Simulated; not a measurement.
# Calculated records

```
NbSi: relaxing a made-up structure
1.0
     0.00000    2.57381    2.57381
     2.57381    0.00000    2.57381
     2.57381    2.57381    0.00000
Nb Si
1 1
Direct
  0.50000 0.50000 0.50000
  0.00000 0.00000 0.00000
# method: DFT, PBE, plane-wave PAW, files of the set soft_1, scalar-relativistic, no spin, cell and ions relaxed at zero pressure; PAW set soft_1 (and 1 further level or step)
# program: unnamed code
# settings of one run: cutoff 420 eV, 9×9×9 k-mesh, Fermi-Dirac occupations, smearing width 0.05 eV, PAW set soft 1
# cost: 2 runs, 2.7 s in all on 4 threads of Arm Neoverse V2, shared host (the runs of this entry)
# notes: Bands cross the Fermi level, so it is a metal or semimetal at this level. The electron count is odd, which forces that without spin polarisation or a larger cell. The runs have no spin, and magnetism wasn’t tested.
# space group, relaxed: Fm-3m
# conventional cell: a = 5.148, b = 5.148, c = 5.148 Å; α = 90.0°, β = 90.0°, γ = 90.0°
# volume per atom: 17.05 Å³ (guess 17.96)
```

[Logs are printed without paths, hosts, clocks, repeated set-up lines and the standing remarks that a program may print on its own settings, such as how far it seeks lower states.]

[Hosts, paths, dates, database ids (printed as entryN), source tags and the programs' standing remarks are cut or masked in the printed files.]
